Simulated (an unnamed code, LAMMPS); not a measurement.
# Glassy 70SiO2-12CaO-18Li2O (mol %) (95 atoms) in motion, part 2 of 2

How do the atoms of glassy 70SiO2-12CaO-18Li2O (mol %) (95 atoms) move, and what local order do they keep?

unnamed code; Kohn-Sham DFT, PBE, PAW (set soft_2), plane waves.

The cell: 23 Si, 4 Ca, 12 Li and 56 O. The quench rate of 50 K/ps is orders of magnitude faster than experiment. The network of bonds at the start is that of the classical potential that made the cell. The Brillouin zone is sampled at Γ only, in a cell whose shortest periodic width is 11 Å.

So far, density (g/cm³): step 5 (local order late in the run) 2.43.

## Step 6: Single point at the last frame

The last frame is solved again with fuller output, to read the electronic structure of a thermally displaced geometry.

File input.yaml:

```yaml
crystal:
  lattice:
    - [10.69286, 0.0, 0.0]
    - [0.0, 10.69286, 0.0]
    - [0.0, 0.0, 10.69286]
  atoms:
    - { symbol: Si, position: [0.44862, 0.28232, 0.75041] }
    - { symbol: Si, position: [0.67301, 0.11534, 0.87026] }
    - { symbol: Si, position: [0.21662, 0.14684, 0.11133] }
    - { symbol: Si, position: [0.67282, 0.25429, 0.27296] }
    - { symbol: Si, position: [0.37997, 0.83446, 0.80155] }
    - { symbol: Si, position: [0.43176, 0.31967, 0.1727] }
    - { symbol: Si, position: [0.92854, 0.85357, 0.89625] }
    - { symbol: Si, position: [0.78078, 0.59913, 0.91777] }
    - { symbol: Si, position: [0.62498, 0.25065, 0.54577] }
    - { symbol: Si, position: [0.22711, 0.05906, 0.38513] }
    - { symbol: Si, position: [0.77378, 0.95198, 0.66021] }
    - { symbol: Si, position: [0.13624, 0.32207, 0.4609] }
    - { symbol: Si, position: [0.76331, 0.53086, 0.20899] }
    - { symbol: Si, position: [0.13024, 0.69608, 0.79402] }
    - { symbol: Si, position: [0.20193, 0.7374, 0.19303] }
    - { symbol: Si, position: [0.51938, 0.47055, 0.92933] }
    - { symbol: Si, position: [0.24433, 0.08592, 0.81308] }
    - { symbol: Si, position: [0.43427, 0.72797, 0.04432] }
    - { symbol: Si, position: [0.62669, 0.71297, 0.67339] }
    - { symbol: Si, position: [0.37681, 0.81033, 0.41624] }
    - { symbol: Si, position: [0.0516, 0.49366, 0.24071] }
    - { symbol: Si, position: [0.04042, 0.45737, 0.93901] }
    - { symbol: Si, position: [0.62896, 0.77516, 0.27531] }
    - { symbol: Ca, position: [0.05932, 0.91452, 0.61422] }
    - { symbol: Ca, position: [0.95337, 0.96241, 0.23765] }
    - { symbol: Ca, position: [0.94435, 0.22502, 0.7228] }
    - { symbol: Ca, position: [0.4099, 0.47849, 0.4807] }
    - { symbol: Li, position: [0.17476, 0.61475, 0.5379] }
    - { symbol: Li, position: [0.74206, 0.94001, 0.07144] }
    - { symbol: Li, position: [0.68618, 0.00538, 0.39203] }
    - { symbol: Li, position: [0.86825, 0.16003, 0.46667] }
    - { symbol: Li, position: [0.10814, 0.9408, 0.01465] }
    - { symbol: Li, position: [0.20113, 0.40201, 0.71684] }
    - { symbol: Li, position: [0.78022, 0.35567, 0.93754] }
    - { symbol: Li, position: [0.68963, 0.52034, 0.45865] }
    - { symbol: Li, position: [0.94208, 0.13188, 0.97553] }
    - { symbol: Li, position: [0.47154, 0.00945, 0.57391] }
    - { symbol: Li, position: [0.48045, 0.00677, 0.0694] }
    - { symbol: Li, position: [0.69072, 0.45369, 0.70949] }
    - { symbol: O, position: [0.90738, 0.95263, 0.00323] }
    - { symbol: O, position: [0.48804, 0.61769, 0.95438] }
    - { symbol: O, position: [0.00887, 0.27988, 0.53351] }
    - { symbol: O, position: [0.34564, 0.69105, 0.49417] }
    - { symbol: O, position: [0.11803, 0.37693, 0.32184] }
    - { symbol: O, position: [0.42909, 0.42407, 0.81229] }
    - { symbol: O, position: [0.06373, 0.13574, 0.11249] }
    - { symbol: O, position: [0.28008, 0.06874, 0.23418] }
    - { symbol: O, position: [0.06323, 0.46722, 0.08713] }
    - { symbol: O, position: [0.32534, 0.97086, 0.75283] }
    - { symbol: O, position: [0.40172, 0.39926, 0.29314] }
    - { symbol: O, position: [0.68388, 0.62242, 0.31509] }
    - { symbol: O, position: [0.59287, 0.58598, 0.60063] }
    - { symbol: O, position: [0.07428, 0.82186, 0.87451] }
    - { symbol: O, position: [0.0992, 0.83137, 0.14693] }
    - { symbol: O, position: [0.66601, 0.46205, 0.89367] }
    - { symbol: O, position: [0.59987, 0.10731, 0.5135] }
    - { symbol: O, position: [0.11661, 0.55988, 0.85483] }
    - { symbol: O, position: [0.41969, 0.85117, 0.94962] }
    - { symbol: O, position: [0.90358, 0.52132, 0.2727] }
    - { symbol: O, position: [0.71642, 0.8178, 0.6004] }
    - { symbol: O, position: [0.27813, 0.72335, 0.78958] }
    - { symbol: O, position: [0.30199, 0.80864, 0.28237] }
    - { symbol: O, position: [0.77249, 0.14361, 0.2991] }
    - { symbol: O, position: [0.74373, 0.30216, 0.62635] }
    - { symbol: O, position: [0.63775, 0.32865, 0.40911] }
    - { symbol: O, position: [0.3034, 0.67106, 0.09368] }
    - { symbol: O, position: [0.31078, 0.21558, 0.756] }
    - { symbol: O, position: [0.53358, 0.77543, 0.15161] }
    - { symbol: O, position: [0.72593, 0.3838, 0.20371] }
    - { symbol: O, position: [0.86657, 0.0213, 0.56985] }
    - { symbol: O, position: [0.23433, 0.19566, 0.45405] }
    - { symbol: O, position: [0.87642, 0.72039, 0.94142] }
    - { symbol: O, position: [0.54071, 0.21197, 0.20347] }
    - { symbol: O, position: [0.7456, 0.87057, 0.26501] }
    - { symbol: O, position: [0.50396, 0.79325, 0.71991] }
    - { symbol: O, position: [0.13457, 0.61906, 0.27048] }
    - { symbol: O, position: [0.48823, 0.39695, 0.05338] }
    - { symbol: O, position: [0.10458, 0.06993, 0.76811] }
    [... 11 atom lines left out ...]
    - { symbol: O, position: [0.53576, 0.82044, 0.39394] }
    - { symbol: O, position: [0.73964, 0.59743, 0.07616] }
    - { symbol: O, position: [0.62903, 0.0251, 0.98585] }
    - { symbol: O, position: [0.69798, 0.66816, 0.8012] }
    - { symbol: O, position: [0.20749, 0.42376, 0.54614] }
    - { symbol: O, position: [0.05504, 0.32403, 0.87784] }
kpoints:
  mp_grid: { grid: [1, 1, 1] }
hamiltonian:
  xc: pbe
scf:
  occupations: { method: fixed }
output:
  forces: true
  stress: true
  populations: true
  dos:
    method: { smearing: { sigma: 0.08 } }
    de: 0.1
    projected: { site_lists: { Ca: [Ca], Li: [Li], O: [O], Si: [Si] } }
  eigenvalues: true
  write_density: true
  write_potential: true
  volumetric_format: npy
```

On the command line:

```
dft run input.yaml --threads 4 --pin off --max-ram 8192MiB --backend cpu --events-out ev --progress --plain --runs-dir out
```

Wall time 17 s (4 threads of Arm Neoverse V2, shared host); peak memory 1.5 GiB.

The run gave:

| Quantity | Value |
| --- | --- |
| free energy | -56231.7098 eV |
| free energy per atom | -591.9127 eV/atom |
| SCF cycles | 9 |
| pressure | -0.59 GPa |
| r.m.s. force component | 0.72 eV/Å |
| longest force | 3.502 eV/Å |
| Fermi energy | 3.615 eV |
| gap (highest filled to lowest empty level) | 3.776 eV |
| spilling of the projection | 0.0131 |

Neighbours are counted within 2.16 Å (O-Si), 2.43 Å (O-Li), 3.12 Å (O-Ca), the cutoffs taken from the dynamics.

Length of the force by element and coordination:

```tsv
element	coordination	atoms	mean length of the force (eV/Å)	spread	least	most
Ca	all	4	0.648	0.104	0.560	0.823
Li	all	12	0.508	0.305	0.173	1.21
Li	2	2	0.263	0.0892	0.173	0.352
Li	3	9	0.585	0.314	0.193	1.21
Li	5	1	0.309	0	0.309	0.309
O	all	56	0.980	0.539	0.168	2.84
O	2	27	0.939	0.534	0.169	2.84
O	3	18	0.856	0.427	0.228	1.58
O	4	10	1.26	0.622	0.348	2.41
O	5	1	1.51	0	1.51	1.51
Si	all	23	1.64	0.656	0.412	3.50
Si	4	22	1.62	0.663	0.412	3.50
Si	5	1	2.13	0	2.13	2.13
```

Löwdin charges by element and coordination (they lack the spilled electrons, 0.070 e an atom on average):

```tsv
element	coordination	atoms	mean charge (e)	spread	least	most
Ca	all	4	1.77	0.0094	1.76	1.78
Li	all	12	0.792	0.016	0.762	0.812
Li	2	2	0.808	0.0039	0.805	0.812
Li	3	9	0.789	0.0163	0.762	0.810
Li	5	1	0.791	0	0.791	0.791
O	all	56	-0.870	0.0947	-1.06	-0.768
O	2	27	-0.805	0.0509	-0.988	-0.768
O	3	18	-0.910	0.0882	-1.02	-0.793
O	4	10	-0.958	0.0711	-1.06	-0.832
O	5	1	-1.02	0	-1.02	-1.02
Si	all	23	1.68	0.0435	1.58	1.77
Si	4	22	1.68	0.0444	1.58	1.77
Si	5	1	1.67	0	1.67	1.67
```

Density of states as counts of states in windows of 1 eV (from the Fermi level), total and the larger projections:

```tsv
from (eV)	to (eV)	total	O p	Si p	O s
-18	-17	19.6	0.3	2.5	15.2
-17	-16	20.0	0.4	2.4	15.7
-16	-15	3.7	0.1	0.4	2.8
-15	-10	0.0	0.0	0.0	0.0
-10	-9	9.8	6.4	0.5	0.5
-9	-8	11.9	8.0	1.0	0.6
-8	-7	15.5	11.0	1.9	0.7
-7	-6	21.4	16.1	4.0	0.4
-6	-5	20.6	15.9	3.4	0.6
-5	-4	42.5	34.3	4.2	2.1
-4	-3	56.1	49.1	3.1	1.6
-3	-2	65.0	60.2	1.8	0.8
-2	-1	62.1	58.9	1.2	0.4
-1	0	29.5	28.2	0.5	0.1
0	1	1.5	1.4	0.0	0.0
1	3	0.0	0.0	0.0	0.0
3	4	2.0	0.0	0.0	0.5
4	5	0.0	0.0	0.0	0.0
```

The curve was stored every 0.100 eV, coarse against its broadening of 0.08 eV, so these counts are rough.

With fixed occupations the program's Fermi level is the highest filled level; weight inside the gap is the broadening of levels at its edges.

Between -26 and -18 eV lie 93 more states.

The stored curve holds about 472 of the 504 electrons; the rest, give or take the few that broadening carries across the Fermi level, lie in deeper levels below its range.

The levels nearest the highest filled one (over half full), pooled over k-points and spins:

```tsv
level less the highest filled one (eV)	occupation
-0.590	2
-0.570	2
-0.394	2
-0.385	2
-0.204	2
0	2
3.78	0
5.14	0
5.23	0
5.28	0
5.46	0
5.59	0
```

Valence density in the ac plane at fractional y = 0.462, with atoms of Si and Ca and Li and O within 0.2 Å of it. It is the smooth field of the valence electrons, not physical close to the nuclei.

Ten steps, logarithmic in the rise over the least value, from '0' (0.0 e/Å³) to '9' (6.8 e/Å³), each cell a mean:
```
333321000000234333455432245554
312321000001233124689753468875
333432100013455335799853478874
233332100125776434578642246643
112221000136887422234321122221
001111100024665311125520000000
000002210012332100159950000000
000001210000010000138740000000
000123332100000011111110000000
000236654211211111111000000000
001257875335653111110000000000
001246764368986210011100000000
001124443368997310112200000000
001112211147875200112100000000
112221100124442100111100001110
234432100134442100001111123332
334542100245653100011222235654
333432100135543100013444346654
323321000123332100124555444544
455421000011111100023554322223
578641000000122211012333211113
799852000001234432101121100013
689741000001246642101111100113
566531000001245543222111112223
```
Columns run along a (10.7 Å), rows up along c (10.7 Å). Atoms in or near the plane, at fractional coordinates: Si at (0.52, 0.93), Si at (0.04, 0.94), Ca at (0.41, 0.48), Li at (0.69, 0.71), O at (0.06, 0.09), O at (0.67, 0.89).

Electrostatic potential energy in the ac plane at fractional y = 0.462, with atoms of Si and Ca and Li and O within 0.2 Å of it. With pseudopotentials it is smooth inside the atoms' cores, unlike the true potential.

Ten even steps from '_' (-44 eV) to '@' (10 eV), each cell a mean:
```
______==%%@@@@@@@@@@@@@@%%##::____==##%%%%%%@@@@@@%%######++
______--##@@@@@@@@@@@@@@%%++______::++::..==%%%%%%**::::++==
::..--**%%@@@@@@@@@@@@@@%%**--__..====____::##@@%%++::::++**
######%%@@@@@@@@@@@@@@%%==--++****####==--**%%@@@@%%####%%%%
@@@@@@@@@@@@@@@@@@@@@@##--::++%%@@@@@@@@%%%%@@@@@@@@@@@@@@@@
@@@@@@@@%%%%%%%%@@@@@@@@####%%@@@@@@%%%%****##%%@@@@@@@@@@@@
@@@@@@@@%%##**##%%@@@@@@@@@@@@@@@@@@%%**----++%%@@@@@@@@@@@@
@@@@@@@@%%%%%%%%%%@@@@@@@@@@@@@@@@@@%%**====**%%@@@@@@@@@@@@
@@@@@@@@@@@@@@@@@@@@@@@@@@@@@@@@@@@@@@%%%%%%%%@@@@@@@@@@@@@@
@@@@@@@@@@##**##@@@@%%%%%%%%%%@@@@@@@@@@@@@@@@@@@@@@@@@@@@@@
@@@@@@@@@@==::==%%%%##++==++##%%@@@@@@@@@@@@@@@@@@@@@@@@@@@@
@@@@@@@@@@**==**%%%%++..____==##%%@@@@%%%%%%%%@@@@@@@@@@@@@@
@@@@@@@@@@@@@@@@@@%%==______--##%%@@%%%%####%%%%@@@@@@@@@@@@
@@@@@@@@@@@@@@@@@@%%**--::--**%%%%@@@@%%####%%@@@@@@@@@@@@@@
@@@@@@@@@@@@@@@@@@@@%%######%%@@@@@@@@@@%%%%%%@@@@@@@@@@@@@@
%%%%%%%%@@@@@@@@@@@@@@@@@@@@@@@@@@@@@@@@@@@@@@@@@@@@@@@@@@@@
**====**%%@@@@@@@@@@@@%%##@@@@@@@@@@@@@@@@%%%%%%%%@@%%##%%%%
::____--##@@@@@@@@@@@@@@%%@@@@@@@@@@@@@@%%%%##**##%%##**##**
..____--##@@@@@@@@@@@@@@@@@@@@@@@@@@@@@@%%##++==**%%%%%%%%**
**====**%%@@@@@@@@@@@@@@@@@@@@@@@@@@@@@@%%##++++**%%@@@@@@%%
##----**@@@@@@@@@@@@@@@@@@@@@@@@@@@@@@@@@@%%%%%%%%%%@@@@@@@@
++____--%%@@@@@@@@@@@@@@@@@@@@@@@@@@@@@@@@@@@@@@@@@@@@@@@@@@
**::..++@@@@@@@@@@@@@@@@@@@@####%%@@@@@@@@@@@@@@@@@@@@@@@@@@
++==++##%%@@@@@@@@@@@@@@@@%%##****##%%@@@@@@@@@@@@@@@@@@%%##
```
Columns run along a (10.7 Å; values clipped at the 3rd and 97th percentile), rows up along c (10.7 Å). Atoms in or near the plane, at fractional coordinates: Si at (0.52, 0.93), Si at (0.04, 0.94), Ca at (0.41, 0.48), Li at (0.69, 0.71), O at (0.06, 0.09), O at (0.67, 0.89).

Mean Löwdin charges: Ca +1.77, Li +0.79, O -0.87, Si +1.68 e (they miss 1.3 % of the electrons, so they add up to more than the cell's charge).

The surroundings of O53, which has 4 bonded neighbours where the commonest count for O is 2, nearest first, numbered as they follow in the input and with coordinates relative to it.

```tsv
atom	x	y	z	distance (Å)	bonds	Löwdin charge (e)	Fx	Fy	Fz (eV/Å)
O53	0.00	0.00	0.00	0.00	4	-0.83	2.14	-0.77	-0.81
Si7	-1.56	0.34	0.23	1.61	4	1.67	-1.88	-1.47	0.40
Si14	0.60	-1.34	-0.86	1.71	4	1.68	-0.60	1.37	-0.46
Li32	0.36	1.27	1.50	2.00	5	0.79	0.24	0.16	0.12
O72	-2.12	-1.09	0.72	2.48	2	-0.81	-0.51	-0.54	0.01
O84	-2.16	0.71	-1.21	2.58	3	-0.84	0.50	0.57	-0.30
O61	2.18	-1.05	-0.91	2.59	2	-0.79	1.13	0.35	0.15
O40	-1.78	1.40	1.38	2.65	5	-1.02	0.27	1.20	0.87
O79	0.07	-1.25	-2.38	2.68	3	-1.01	-0.18	0.14	0.03
```

The column of bonds counts only the pairs O-Si within 2.16 Å, O-Li within 2.43 Å, O-Ca within 3.12 Å; other neighbours, such as metal atoms beside each other in a compound, aren't counted, and periodic images can show an atom twice.

## Step 7: Outcome

* mean temperature, second half: 323.2 K
* temperature swing, second half: 28.61 K
* free energy per atom: -591.9127 eV/atom
* pressure: -0.59 GPa
* r.m.s. force component: 0.72 eV/Å
* gap (highest filled to lowest empty level): 3.776 eV
* wall time of the 3 DFT runs: 37 min

In words: Over the second half of 346 fs the temperature averages 323 K, falling from about 340 to 290 K (means over the first and last quarter of that half). The count of bonds goes from 153 in the first frame to 153 in the last, by one set of cutoffs: 7 pairs passed out of them and 7 came within. The run spans 0.35 ps, too short for its means to be equilibrium values. With the cutoffs above, all Ca atoms have 6, 75 % of Li atoms have 3, 48 % of O atoms have 2 and 96 % of Si atoms have 4 bonded neighbours. 66 % of the oxygens bridge two formers (Si) and 34 % are non-bridging. The highest filled and lowest empty levels differ by 3.78 eV (at Γ alone); a semilocal functional tends to put such gaps too low. In a disordered cell it changes from sample to sample, and tail or defect levels can set it.

Caveats: The network of bonds at the start is that of the classical potential that made the cell; in DFT 7 of its 153 bonded pairs passed out of the cutoffs and 7 came within them. The pressure of a single frame lacks the kinetic term, about 0.35 GPa here.

[Logs are printed without paths, hosts, clocks, repeated set-up lines and the standing remarks that a program may print on its own settings, such as how far it seeks lower states.]

[Hosts, paths, dates, database ids (printed as entryN), source tags and the programs' standing remarks are cut or masked in the printed files.]
